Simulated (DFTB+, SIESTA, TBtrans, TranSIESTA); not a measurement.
# hydroquinonedithiolate between two Au chains (relaxed at zero bias, lead layers held): electron transport, part 2 of 5

A study of how the conductance of hydroquinonedithiolate between two Au chains (relaxed at zero bias, lead layers held) changes with the level of theory. The current runs along the third cell vector; the first and last atoms are layers of the leads.

SIESTA 5.4.2, TranSIESTA 5.4.2, TBtrans 5.4.2, DFTB+ 25.1 and DFTB+ 25.1, with a numpy script; PBE, numerical atomic orbitals (DZP), PseudoDojo norm-conserving files converted to PSML; other levels are named step by step (the session's first sound run).

So far. Step 2 (Relaxation with the leads held): The path lists 30 of the run's 39 geometries, picked evenly, with step numbers rebuilt afterwards that can be off by one. From the first geometry to the last the energy changes by -0.623 eV. Step 3 (One principal layer of the lead): SIESTA lists orbital radii in bohr. The longest on the lead's atoms, 6.13 bohr, is 3.24 Å, so two such orbitals overlap up to 6.49 Å; the nearest atoms of layers two apart are 10.40 Å apart.

## (4) Self-consistent junction, 0 V, case PBE, DZP

This step: PBE, numerical atomic orbitals (DZP), PseudoDojo norm-conserving files converted to PSML; open system by non-equilibrium Green functions (TranSIESTA 5.4.2).

System of this step: hydroquinonedithiolate between two Au chains as built, then relaxed. The cell holds 24 atoms: 10 Au, 2 S, 4 H, 6 C and 2 O. Its edges and angles: a = 12.252 Å, b = 9.000 Å, c = 33.349 Å, α = 90.0°, β = 90.0°, γ = 90.0°. Regions: left electrode layer, 3 atoms (3 Au); scattering region, 18 atoms (4 Au, 2 S, 4 H, 6 C and 2 O); right electrode layer, 3 atoms (3 Au). Vacuum lies along a and b. The structure's axis is c.

The scattering region is made self-consistent with the leads attached; the density comes from a contour in the complex plane, and the charge is free to flow in or out.

Input file DEV.fdf:

```
SystemLabel DEV
NumberOfAtoms 24
NumberOfSpecies 5
%block ChemicalSpeciesLabel
  1 79 Au
  2 16 S
  3 1 H
  4 6 C
  5 8 O
%endblock ChemicalSpeciesLabel
LatticeConstant 1.0 Ang
%block LatticeVectors
  12.251676 0.000000 0.000000
  0.000000 9.000000 0.000000
  0.000000 0.000000 33.348543
%endblock LatticeVectors
AtomicCoordinatesFormat Ang
%block AtomicCoordinatesAndAtomicSpecies
  6.125838 4.500000 1.300000 1
  6.125838 4.500000 3.900000 1
  6.125838 4.500000 6.500000 1
  6.063919 4.636920 9.138691 1
  5.948644 4.764852 11.720829 1
  4.903505 5.025391 13.754982 2
  7.808283 5.065351 14.753670 3
  3.308990 5.088836 15.194699 3
  5.679601 5.055033 15.294985 4
  7.071308 5.067784 15.581830 4
  3.411576 5.106489 16.190194 5
  4.733521 5.080404 16.434055 4
  7.518199 5.080388 16.914632 4
  8.840146 5.106495 17.158473 5
  5.180434 5.067817 17.766803 4
  6.572126 5.055033 18.053668 4
  8.942710 5.088836 18.153980 3
  4.443498 5.065418 18.595040 3
  7.348291 5.025368 19.593641 2
  6.303158 4.764798 21.627738 1
  6.187888 4.636951 24.209841 1
  6.125838 4.500000 26.848543 1
  6.125838 4.500000 29.448543 1
  6.125838 4.500000 32.048543 1
%endblock AtomicCoordinatesAndAtomicSpecies
XC.Functional GGA
XC.Authors PBE
PAO.BasisSize DZP
PAO.EnergyShift 0.01 Ry
PAO.SplitNorm 0.15
Mesh.Cutoff 300 Ry
ElectronicTemperature 300 K
Spin non-polarized
MaxSCFIterations 200
SCF.MustConverge true
SCF.DM.Tolerance 0.002
SCF.H.Tolerance 0.03 eV
TS.SCF.DM.Tolerance 0.0001
TS.SCF.H.Tolerance 2.205e-04 Ry
SCF.Mixer.Method Pulay
SCF.Mixer.Weight 0.1
SCF.Mixer.History 10
WriteMullikenPop 1
%block kgrid.MonkhorstPack
  1 0 0 0.0
  0 1 0 0.0
  0 0 5 0.0
%endblock kgrid.MonkhorstPack
%block TS.Elecs
  Left
  Right
%endblock TS.Elecs
%block TS.Elec.Left
  HS ELEC.TSHS
  DM-init bulk
  chemical-potential Left
  semi-inf-direction -A3
  electrode-position 1
  bulk true
  Eta 0.0001 eV
  Out-of-core true
  tbt.Out-of-core false
%endblock TS.Elec.Left
%block TS.Elec.Right
  HS ELEC.TSHS
  DM-init bulk
  chemical-potential Right
  semi-inf-direction +A3
  electrode-position end -1
  bulk true
  Eta 0.0001 eV
  Out-of-core true
  tbt.Out-of-core false
%endblock TS.Elec.Right
%block TS.ChemPots
  Left
  Right
%endblock TS.ChemPots
%block TS.ChemPot.Left
  mu V/2
  contour.eq
    begin
      C-Left
      T-Left
    end
%endblock TS.ChemPot.Left
%block TS.Contour.C-Left
  part circle
  from -130.0 eV + V/2 to -10 kT + V/2
  points 40
  method g-legendre
%endblock TS.Contour.C-Left
%block TS.Contour.T-Left
  part tail
  from prev to inf
  points 10
  method g-fermi
%endblock TS.Contour.T-Left
%block TS.ChemPot.Right
  mu -V/2
  contour.eq
    begin
      C-Right
      T-Right
    end
%endblock TS.ChemPot.Right
%block TS.Contour.C-Right
  part circle
  from -130.0 eV - V/2 to -10 kT - V/2
  points 40
  method g-legendre
%endblock TS.Contour.C-Right
%block TS.Contour.T-Right
  part tail
  from prev to inf
  points 10
  method g-fermi
%endblock TS.Contour.T-Right
TS.Elecs.Neglect.Principal true
TS.Contours.Eq.Pole 2.5 eV
%block TS.Contours.nEq
  neq
%endblock TS.Contours.nEq
%block TS.Contour.nEq.neq
  part line
  from -|V|/2 - 5 kT to |V|/2 + 5 kT
  delta 0.02 eV
  method mid-rule
%endblock TS.Contour.nEq.neq
SaveElectrostaticPotential true
DM.UseSaveDM true
SolutionMethod transiesta
TS.Voltage 0 eV
TS.SCF.dQ.Converge false
TS.Contours.nEq.Eta 0.005 eV
```

Run with:

```console
$ OMP_NUM_THREADS=1 mpirun -n 2 siesta DEV.fdf > dzp.scf0.out
```

Output:

```text
[set-up: chosen lines alone; mixer, timer, moment and ruler lines and repeats of a warning are left out throughout]
                           *  WELCOME TO SIESTA  *
reinit: Reading from file DEV.fdf
reinit: System Label: DEV
Semicore shell(s) with  8 electrons included in the valence for Au
# WARNING: This information might be incomplete!
siesta: System type = chain
initatomlists: Number of atoms, orbitals, and projectors:     24   340   380
redata: Spin configuration                          = none
redata: Mesh Cutoff                                 =   300.0000 Ry
redata: Max. number of SCF Iter                     =      200
Total number of electrons:   242.000000
siesta: k-grid: Number of k-points = 3
ts: Voltage                                         =    0.0000 Volts
ts: Electronic temperature                          =  300.000000 K
ts: Solution method                                 =    BTD
ts:           >> Electrodes <<
ts: >> Left
ts:   Semi-infinite direction for electrode         = negative wrt. E3
ts:   Chemical shift                                =    0.000000 eV
ts:   Electronic temperature                        =  300.000000 K
ts:   Bulk H, S in electrode region                 =    T
ts: >> Right
ts:   Semi-infinite direction for electrode         = positive wrt. E3
ts:   Chemical shift                                =    0.000000 eV
ts:   Electronic temperature                        =  300.000000 K
ts:   Bulk H, S in electrode region                 =    T
ts:            >> Residual contour <<
ts:    Number of poles                              =   16
ts:          >> Equilibrium contour <<
 Left principal cell is perfect!
 Right principal cell is perfect!
Attempting to read DM, EDM from TSDE file... Failed...
Attempting to read DM from file... Failed...
transiesta: Initialization run using siesta
InitMesh: MESH = 128 x 96 x 360 = 4423680
InitMesh: Mesh cutoff (required, used) =   300.000   301.669 Ry
[...]
iscf     Eharris(eV)        E_KS(eV)     FreeEng(eV)     dDmax    Ef(eV) dHmax(eV)
   scf:    1   -42082.812786   -42583.067133   -42583.107103  2.860425 -1.605305 59.994747
   scf:    2   -42461.909495   -42727.726696   -42727.789380  0.697861 -1.254737 55.339194
   scf:    3   -42846.493970   -42813.505306   -42813.569368  0.455009 -3.037179 16.904948
   scf:    4   -42832.270410   -42823.749522   -42823.830067  0.370763 -3.927456  9.844846
   scf:    5   -42829.506456   -42829.704170   -42829.706629  1.135010 -5.251670  5.368050
   scf:    6   -42831.601074   -42830.788409   -42830.796856  0.090766 -5.322932  3.421858
   scf:    7   -42789.816500   -42818.995275   -42819.080443  0.348929 -5.292351 16.515343
   scf:    8   -42835.470644   -42830.073735   -42830.136756  0.194638 -5.287413  5.427093
   scf:    9   -42819.357376   -42825.553778   -42825.637726  0.108375 -5.295075 11.025037
   scf:   10   -42826.347914   -42830.826636   -42830.834819  0.247322 -5.273269  3.890380
   scf:   11   -42831.148630   -42830.994681   -42831.007065  0.007520 -5.282971  3.285192
   scf:   12   -42829.672661   -42831.056742   -42831.111600  0.099847 -5.330645  2.715258
   scf:   13   -42831.473925   -42831.390922   -42831.430309  0.042991 -5.321249  0.363661
   scf:   14   -42831.386855   -42831.397652   -42831.432254  0.011936 -5.320149  0.323933
   scf:   15   -42831.365957   -42831.391890   -42831.431476  0.012320 -5.328566  0.406431
   scf:   16   -42831.217419   -42831.353154   -42831.381243  0.027444 -5.321951  1.143283
   scf:   17   -42831.391299   -42831.373602   -42831.403662  0.004467 -5.323976  0.885163
   scf:   18   -42831.310682   -42831.385055   -42831.425479  0.025078 -5.331241  0.533689
   scf:   19   -42831.407146   -42831.399746   -42831.437257  0.007304 -5.329105  0.119909
   scf:   20   -42831.398949   -42831.399361   -42831.437025  0.000711 -5.329492  0.139891
   scf:   21   -42831.402142   -42831.401454   -42831.437828  0.003261 -5.329016  0.039819
   scf:   22   -42831.400531   -42831.401075   -42831.437878  0.000968 -5.329656  0.021952
SCF Convergence by DM+H criterion
max |DM_out - DM_in|         :     0.0009682034
max |H_out - H_in|      (eV) :     0.0219524386
SCF cycle converged after 22 iterations
[...]
*  WELCOME TO TRANSIESTA  *
[...]
transiesta: Initializing bulk DM in electrodes.
[...]
transiesta: Charge distribution, target =    242.00000
Total charge                  [Q]  :    241.95090
Device                        [D]  :    127.61515
Left                          [E1] :    56.55667
Left                 / device [C1] :     0.38954
Right                         [E2] :    56.55667
Right                / device [C2] :     0.38953
Other                         [O]  :      0.44333
Excess charge                [dQ]  : -4.91027E-02
ts-q:         D        E1        C1        E2        C2         dQ
ts-q:   127.266    56.557     0.382    56.557     0.382 -0.414E+00
[...]
iscf     Eharris(eV)        E_KS(eV)     FreeEng(eV)     dDmax    Ef(eV) dHmax(eV)
[... further lines left out ...]
ts-q:   127.473    56.557     0.393    56.557     0.393 -0.184E+00
ts-scf:    4   -50223.054433   -50222.583602   -50222.583602  0.007637 -5.329656  0.331896
ts-q:   127.547    56.557     0.401    56.557     0.401 -0.947E-01
ts-scf:    5   -50223.934207   -50223.252542   -50223.252542  0.013244 -5.329656  0.211589
ts-q:   127.513    56.557     0.403    56.557     0.403 -0.124E+00
ts-scf:    6   -50223.106115   -50223.185244   -50223.185244  0.006435 -5.329656  0.056806
ts-q:   127.507    56.557     0.403    56.557     0.403 -0.130E+00
ts-scf:    7   -50223.132964   -50223.160248   -50223.160248  0.002008 -5.329656  0.058618
ts-q:   127.519    56.557     0.401    56.557     0.401 -0.121E+00
ts-scf:    8   -50223.192035   -50223.174843   -50223.174843  0.003555 -5.329656  0.032836
ts-q:   127.517    56.557     0.402    56.557     0.402 -0.123E+00
ts-scf:    9   -50223.151374   -50223.163490   -50223.163490  0.000778 -5.329656  0.025201
ts-q:   127.506    56.557     0.401    56.557     0.401 -0.135E+00
ts-scf:   10   -50222.999019   -50223.083402   -50223.083402  0.001786 -5.329656  0.061629
ts-q:   127.520    56.557     0.401    56.557     0.401 -0.121E+00
ts-scf:   11   -50223.250421   -50223.164815   -50223.164815  0.002468 -5.329656  0.035162
ts-q:   127.515    56.557     0.401    56.557     0.401 -0.125E+00
ts-scf:   12   -50223.115314   -50223.140818   -50223.140818  0.000761 -5.329656  0.006126
ts-q:   127.513    56.557     0.401    56.557     0.401 -0.127E+00
ts-scf:   13   -50223.120235   -50223.130835   -50223.130835  0.000365 -5.329656  0.006764
ts-q:   127.514    56.557     0.401    56.557     0.401 -0.126E+00
ts-scf:   14   -50223.141204   -50223.135860   -50223.135860  0.000188 -5.329656  0.000103
ts-q:   127.514    56.557     0.401    56.557     0.401 -0.126E+00
ts-scf:   15   -50223.135521   -50223.135691   -50223.135691  0.000005 -5.329656  0.000111
SCF Convergence by DM+H criterion
max |DM_out - DM_in|         :     0.0000050688
max |H_out - H_in|      (eV) :     0.0001113594
     Q(TS) - Q(dev)          :    -0.1262548841
SCF cycle converged after 15 iterations
[...]
siesta: E_KS(eV) =           -42830.6222
[...]
Max    0.488393    constrained
[...]
Max    0.488393    constrained
[...]
transiesta: Charge distribution, target =    242.00000
Total charge                  [Q]  :    241.87375
Device                        [D]  :    127.51445
Left                          [E1] :    56.55667
Left                 / device [C1] :     0.40132
Right                         [E2] :    56.55667
Right                / device [C2] :     0.40131
Other                         [O]  :      0.44333
Excess charge                [dQ]  : -1.26255E-01
[...]
siesta: Final energy (eV):
siesta:  Band Struct. =   -7253.982443
siesta:       Kinetic =   13175.547337
siesta:       Hartree =   35520.306397
siesta:         Edftu =       0.000000
siesta:       Eso     =       0.000000
siesta:    Ext. field =       0.000000
siesta:         Exch. =   -7403.919009
siesta:         Corr. =    -463.874619
siesta:     Bulk bias =       0.000000
siesta:   Exch.-corr. =   -7867.793628
siesta:  Ion-electron =  -85545.257253
siesta:       Ion-ion =    1886.574898
siesta:       Ekinion =       0.000000
siesta: D3 dispersion =       0.000000
siesta:         Total =  -42830.622249
ts:         E-dN  =       0.000000
ts:     Band Stru =   -3362.084537
ts:       Kinetic =    6187.757052
ts:      Ion-elec =  -85949.980410
ts:         Total =  -50223.135691
siesta:         Fermi =      -5.329656
siesta: Atomic forces (eV/Ang):
siesta:      1    0.000004   -0.000020    0.011644
siesta:      2   -0.002644    0.003816   -0.133443
siesta:      3    0.124511   -0.178448   -0.230920
siesta:      4   -0.112629    0.187752    0.488393
siesta:      5   -0.011255    0.056089    0.007617
siesta:      6    0.047621    0.015891    0.034362
siesta:      7    0.009922   -0.004140    0.017913
siesta:      8   -0.022044   -0.008691    0.033337
siesta:      9   -0.006186   -0.018476   -0.075595
siesta:     10    0.009281   -0.015185    0.010598
siesta:     11    0.049906   -0.014888    0.041916
siesta:     12   -0.059476   -0.022759    0.056064
siesta:     13    0.059537   -0.022673   -0.058719
siesta:     14   -0.049870   -0.014998   -0.041604
siesta:     15   -0.010137   -0.015235   -0.007641
siesta:     16    0.006939   -0.018432    0.075787
siesta:     17    0.022237   -0.008686   -0.033565
siesta:     18   -0.009518   -0.004171   -0.018955
siesta:     19   -0.048065    0.015911   -0.034520
siesta:     20    0.011001    0.056086   -0.007560
siesta:     21    0.113047    0.187883   -0.488228
siesta:     22   -0.124727   -0.178542    0.231080
siesta:     23    0.002648    0.003816    0.133487
siesta:     24   -0.000004   -0.000020   -0.011649
siesta: ----------------------------------------
siesta:    Tot    0.000098    0.001880   -0.000200
[...]
WARNING: BASIS_ENTHALPY and BASIS_HARRIS_ENTHALPY files are deprecated. They will be removed in future releases.
[...]
Mulliken Atomic Populations:
Atom #   charge [q] valence [e]  Species
     1    -0.000000   19.000000  Au
     2     0.000266   18.999734  Au
     3     0.020738   18.979262  Au
     4    -0.090631   19.090631  Au
     5     0.020817   18.979183  Au
     6     0.027338    5.972662  S
     7    -0.218857    1.218857  H
     8    -0.135925    1.135925  H
     9     0.090172    3.909828  C
    10     0.157549    3.842451  C
    11     0.173292    5.826708  O
    12     0.018368    3.981632  C
    13     0.018375    3.981625  C
    14     0.173283    5.826717  O
    15     0.157539    3.842461  C
    16     0.090174    3.909826  C
    17    -0.135937    1.135937  H
    18    -0.218849    1.218849  H
    19     0.027353    5.972647  S
    20     0.020815   18.979185  Au
    21    -0.090633   19.090633  Au
    22     0.020744   18.979256  Au
    23     0.000266   18.999734  Au
    24     0.000000   19.000000  Au
--------------------
 Total     0.126255
[...]
dhscf: Vacuum level (max, mean) =    0.077741   -0.198860 eV
[...]
Job completed
Job completed
```

The job ended after 68 s (2 MPI ranks of Intel Xeon 6975P-C (Granite Rapids), shared host; peak memory 1 GiB).

This step gave:

```yaml
orbitals: 340
excess_charge_of_the_open_region: -0.126 e
```

The open region is not held to a fixed charge; it ends 0.13 electron under neutrality, which is much: levels can be shifted.

(Continued in part 3 of 5.)

[Logs are printed without paths, hosts, clocks, repeated set-up lines and the standing remarks that a program may print on its own settings, such as how far it seeks lower states.]

[Hosts, paths, dates, database ids (printed as entryN), source tags and the programs' standing remarks are cut or masked in the printed files.]

[The hand estimate by Mott's formula is printed only where it lies within 25 % of the full integral.]
